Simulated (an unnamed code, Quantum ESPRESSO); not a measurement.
# Screening and band shifts of Cl-SiSi-Cl chair, 1 layer, part 6 of 6

Aim: how Cl-SiSi-Cl chair, 1 layer screens a field along its normal, and what the field does to its bands.

Quantum ESPRESSO 7.5; plane-wave DFT, PBEsol, GBRV ultrasoft pseudopotentials; geometry and cross-check by the unnamed code with PAW datasets.

So far. Step 14 (Valence density): The density integrates to 22.000 electrons, as the 22 of the input ask. Step 19 (The same in the unnamed code: field 0.1 V/Å): At 0.1 V/Å the unnamed code's dipole is 0.0417 e Å against 0.0418 from pw.x, under another functional.

### 22. Self-consistent run, with degauss = 0.05 and diagonalization = paro

How much does a setting matter? One run is repeated with a change.

Level of this step: plane-wave DFT, PBEsol, GBRV ultrasoft pseudopotentials (Quantum ESPRESSO 7.5).

f1.w0.in reads:

```
&control
  prefix = 'f1.w0'
  outdir = './out'
  pseudo_dir = './pseudo'
  calculation = 'scf'
  tprnfor = .true.
  tefield = .true.
  dipfield = .true.
/
&system
  ibrav = 0
  nat = 4
  ntyp = 2
  ecutwfc = 40
  ecutrho = 200
  occupations = 'smearing'
  smearing = 'fd'
  degauss = 0.05
  edir = 3
  emaxpos = 0.97
  eopreg = 0.04
  eamp = 0.00194469
/
&electrons
  conv_thr = 1e-09
  mixing_beta = 0.4
  electron_maxstep = 120
  mixing_mode = 'plain'
  diagonalization = 'paro'
/
ATOMIC_SPECIES
  Cl  35.4500  cl_pbesol_v1.4.uspp.F.UPF
  Si  28.0850  si_pbesol_v1.uspp.F.UPF
CELL_PARAMETERS angstrom
  3.94319777144472 0.00000000000000 0.00000000000000
  -1.97159888572236 3.41490944221731 0.00000000000000
  0.00000000000000 0.00000000000000 22.00000000000000
ATOMIC_POSITIONS crystal
  Cl  0.666666666667 0.333333333333 0.389013454567
  Si  0.666666666667 0.333333333333 0.483568608863
  Si  0.333333333333 0.666666666667 0.516431392993
  Cl  0.333333333333 0.666666666667 0.610986543576
K_POINTS automatic
  12 12 1 0 0 0
```

Command:

```sh
OMP_NUM_THREADS=1 mpirun -n 4 pw.x -nk 4 -in f1.w0.in > f1.w0.out
```

What it wrote:

```text
[banner, memory and clock lines left out]
Program PWSCF v.7.5 starts
[citation notice left out]

[...]
bravais-lattice index     =            0
     lattice parameter (alat)  =       7.4516  a.u.
     unit-cell volume          =    1999.1576 (a.u.)^3
     number of atoms/cell      =            4
     number of atomic types    =            2
     number of electrons       =        22.00
     number of Kohn-Sham states=           15
     kinetic-energy cutoff     =      40.0000  Ry
     charge density cutoff     =     200.0000  Ry
     scf convergence threshold =      1.0E-09
     mixing beta               =       0.4000
     number of iterations used =            8  plain     mixing
     Exchange-correlation= SLA  PW   PSX  PSC
                           (   1   4  10   8   0   0   0)

[...]
PseudoPot. # 1 for Cl read from file:
     ./pseudo/cl_pbesol_v1.4.uspp.F.UPF
     Pseudo is Ultrasoft + core correction, Zval =  7.0
     Generated by new atomic code, or converted to UPF format
     Using radial grid of  909 points,  6 beta functions with:
                l(1) =   0
                l(2) =   0
                l(3) =   1
                l(4) =   1
                l(5) =   2
                l(6) =   2
     Q(r) pseudized with  8 coefficients,  rinner =    1.300   1.300   1.300
                                                       1.300   1.300

     PseudoPot. # 2 for Si read from file:
     ./pseudo/si_pbesol_v1.uspp.F.UPF
     Pseudo is Ultrasoft + core correction, Zval =  4.0
     Generated by new atomic code, or converted to UPF format
     Using radial grid of  899 points,  6 beta functions with:
                l(1) =   0
                l(2) =   0
                l(3) =   1
                l(4) =   1
                l(5) =   2
                l(6) =   2
     Q(r) pseudized with  8 coefficients,  rinner =    0.900   0.900   0.900
                                                       0.900   0.900

     atomic species   valence    mass     pseudopotential
     Cl                7.00    35.45000     Cl( 1.00)
     Si                4.00    28.08500     Si( 1.00)

     No symmetry found

[...]
number of k points=    74  Fermi-Dirac smearing, width (Ry)=  0.0500
[...]
Dense  grid:    95407 G-vectors     FFT dimensions: (  36,  36, 192)

     Smooth grid:    68081 G-vectors     FFT dimensions: (  30,  30, 180)

     Initial potential from superposition of free atoms

     starting charge      21.9987, renormalised to      22.0000

     negative rho (up, down):  2.956E-02 0.000E+00

     Adding external electric field

     Computed dipole along edir(3) :
        Dipole                0.0000 Ry au,          0.0000 Debye
        Dipole field          0.0000 Ry au,

        E field amplitude [Ha a.u.]:  1.9447E-03
        Potential amp.        0.1552 Ry
        Total length         39.9110 bohr

     Starting wfcs are   16 randomized atomic wfcs

     Self-consistent Calculation

     iteration #  1     ecut=    40.00 Ry     beta= 0.40
     ParO style diagonalization
     ethr =  1.00E-02,  avg # of iterations =  6.2

     Threshold (ethr) on eigenvalues was too large:
     Diagonalizing with lowered threshold

     ParO style diagonalization
     ethr =  3.66E-04,  avg # of iterations =  2.6

     negative rho (up, down):  2.958E-02 0.000E+00

     Adding external electric field

     Computed dipole along edir(3) :
        Dipole                0.1985 Ry au,          0.5046 Debye
        Dipole field          0.0012 Ry au,

        E field amplitude [Ha a.u.]:  1.9447E-03
        Potential amp.        0.0556 Ry
        Total length         39.9110 bohr

     total energy              =     -85.74291454 Ry
     estimated scf accuracy    <       0.08134504 Ry

     iteration #  2     ecut=    40.00 Ry     beta= 0.40
     ParO style diagonalization
[...]
negative rho (up, down):  2.944E-02 0.000E+00

[...]
Dipole               -0.0830 Ry au,         -0.2109 Debye
[...]
E field amplitude [Ha a.u.]:  1.9447E-03
[...]
total energy              =     -85.73877773 Ry
     estimated scf accuracy    <       0.03694166 Ry

     iteration #  3     ecut=    40.00 Ry     beta= 0.40
     ParO style diagonalization
[...]
negative rho (up, down):  2.916E-02 0.000E+00

[...]
Dipole                0.0927 Ry au,          0.2355 Debye
[...]
E field amplitude [Ha a.u.]:  1.9447E-03
[...]
total energy              =     -85.74067757 Ry
     estimated scf accuracy    <       0.04333265 Ry

     iteration #  4     ecut=    40.00 Ry     beta= 0.40
     ParO style diagonalization
[...]
negative rho (up, down):  2.895E-02 0.000E+00

[...]
Dipole                0.0825 Ry au,          0.2098 Debye
[...]
E field amplitude [Ha a.u.]:  1.9447E-03
[...]
total energy              =     -85.74547212 Ry
     estimated scf accuracy    <       0.00089068 Ry

     iteration #  5     ecut=    40.00 Ry     beta= 0.40
     ParO style diagonalization
[...]
negative rho (up, down):  2.888E-02 0.000E+00

[...]
Dipole                0.0821 Ry au,          0.2087 Debye
[...]
E field amplitude [Ha a.u.]:  1.9447E-03
[...]
total energy              =     -85.74551751 Ry
     estimated scf accuracy    <       0.00004062 Ry

     iteration #  6     ecut=    40.00 Ry     beta= 0.40
     ParO style diagonalization
[...]
negative rho (up, down):  2.886E-02 0.000E+00

[...]
Dipole                0.0826 Ry au,          0.2100 Debye
[...]
E field amplitude [Ha a.u.]:  1.9447E-03
[...]
total energy              =     -85.74552201 Ry
     estimated scf accuracy    <       0.00000689 Ry

     iteration #  7     ecut=    40.00 Ry     beta= 0.40
     ParO style diagonalization
[...]
negative rho (up, down):  2.886E-02 0.000E+00

[...]
Dipole                0.0827 Ry au,          0.2102 Debye
[...]
E field amplitude [Ha a.u.]:  1.9447E-03
[...]
total energy              =     -85.74552311 Ry
     estimated scf accuracy    <       0.00000080 Ry

     iteration #  8     ecut=    40.00 Ry     beta= 0.40
     ParO style diagonalization
[...]
negative rho (up, down):  2.886E-02 0.000E+00

[...]
Dipole                0.0827 Ry au,          0.2103 Debye
[...]
E field amplitude [Ha a.u.]:  1.9447E-03
[...]
total energy              =     -85.74552323 Ry
     estimated scf accuracy    <       0.00000014 Ry

     iteration #  9     ecut=    40.00 Ry     beta= 0.40
     ParO style diagonalization
[...]
negative rho (up, down):  2.886E-02 0.000E+00

[...]
Dipole                0.0827 Ry au,          0.2103 Debye
[...]
E field amplitude [Ha a.u.]:  1.9447E-03
[...]
total energy              =     -85.74552325 Ry
     estimated scf accuracy    <       0.00000002 Ry

     iteration # 10     ecut=    40.00 Ry     beta= 0.40
     ParO style diagonalization
[...]
negative rho (up, down):  2.886E-02 0.000E+00

[...]
Dipole                0.0827 Ry au,          0.2103 Debye
[...]
E field amplitude [Ha a.u.]:  1.9447E-03
[...]
End of self-consistent calculation

          k = 0.0000 0.0000 0.0000 (  8573 PWs)   bands (ev):

   -18.4694 -18.3218 -12.7646  -8.7657  -6.7953  -5.5391  -5.5391  -5.2581
    -5.2581  -2.7315  -2.7315  -1.5358   0.3748   0.7549   0.7549

          k = 0.0000 0.0962 0.0000 (  8575 PWs)   bands (ev):

   -18.4547 -18.3115 -12.7014  -8.7619  -6.8089  -5.7268  -5.5840  -5.3294
    -5.2735  -3.2281  -2.8367  -1.2190   0.4703   0.8844   1.0183

[...]
the Fermi energy is    -2.0423 ev

!    total energy              =     -85.74552325 Ry
     estimated scf accuracy    <          7.2E-10 Ry
     smearing contrib. (-TS)   =      -0.08918737 Ry
     internal energy E=F+TS    =     -85.65633588 Ry

     The total energy is F=E-TS. E is the sum of the following terms:
     one-electron contribution =    -418.47863753 Ry
     hartree contribution      =     213.14870119 Ry
     xc contribution           =     -27.11999109 Ry
     ewald contribution        =     146.79387028 Ry
     electric field correction =      -0.00027874 Ry

     convergence has been achieved in  10 iterations

     negative rho (up, down):  2.886E-02 0.000E+00

     Forces acting on atoms (cartesian axes, Ry/au):

     atom    1 type  1   force =     0.00000001   -0.00000000    0.00142698
     atom    2 type  2   force =    -0.00000001    0.00000000    0.00667920
     atom    3 type  2   force =    -0.00000001    0.00000000   -0.00435540
     atom    4 type  1   force =    -0.00000000    0.00000000   -0.00375078

     Total force =     0.008927     Total SCF correction =     0.000022

[...]
```

The changed values were drawn from a wide range, not chosen for quality; the comparison shows what they did here together.

Beside the run it was changed from:

| quantity | this run | unchanged run | difference |
| --- | --- | --- | --- |
| dipole along the normal (e·Å) | 0.04378 | 0.04181 | 0.0020 |
| free energy (eV) | -1166.627 | -1166.267 | -0.36 |
| SCF iterations | 10 | 8 |  |

The free energy moves by -90 meV an atom.

This run starts from superposed atoms, the unchanged one from a saved density, so their iteration counts don't compare.

The free energy holds the smearing's entropy term, so it moves with degauss by construction.

The physical values in this table move by up to 4.7 %.

### 23. Worked from the printed numbers

α = Δp/E = (0.04181 − (-0.00002)) e Å / 0.1 V/Å = 0.4183 e Å²/V; times e/(4πε₀) = 14.40 V Å this is 6.023 Å³. With A = 13.466 Å², 4πα/A = 5.621 Å.

### 24. Summary of results

| Property | Result |
| --- | --- |
| polarisability along the normal, a cell | 6.02 Å³ |
| sheet polarisability 4πα/A | 5.62 Å |
| dipole without a field | 0 e·Å |
| Kohn-Sham ionisation potential, upper face | 5.82 eV |
| gap along the path at 0 V/Å | 1.17 eV |
| gap along the path at 0.2 V/Å | 1.17 eV |
| gap along the path at 0.4 V/Å | 1.16 eV |

In words: The sheet answers a field with a polarisability of 6.02 Å³ a cell, or 4πα/A = 5.62 Å (PBEsol, GBRV ultrasoft). In pw.x the dipole follows the field linearly over the range tried. A perfect conductor 5.62 Å thick would screen alike; the outer atoms lie 4.88 Å apart. At 0.1 V/Å the sheet takes 0.562 eV off the potential drop. At 0.2 V/Å the gap along the path is unchanged within 0.01 eV. Quantum ESPRESSO and the unnamed code give 6.023 and 6.007 Å³ for the polarisability (pw.x from 0 and 0.1 V/Å, the unnamed code from ±0.1 V/Å, under PBE), which agree. The ions stay at their zero-field places, so this is the electrons' response alone. Semilocal gaps are too small, and in strong fields empty levels can belong to the vacuum.

[Logs are printed without paths, hosts, clocks, repeated set-up lines and the standing remarks that a program may print on its own settings, such as how far it seeks lower states.]

[Hosts, paths, dates, database ids (printed as entryN), source tags and the programs' standing remarks are cut or masked in the printed files.]

[Maps of the electrostatic potential energy from the unnamed code leave out the sawtooth potential of an applied field or a dipole correction, so their vacuum need not be flat; planar profiles and work functions include it.]
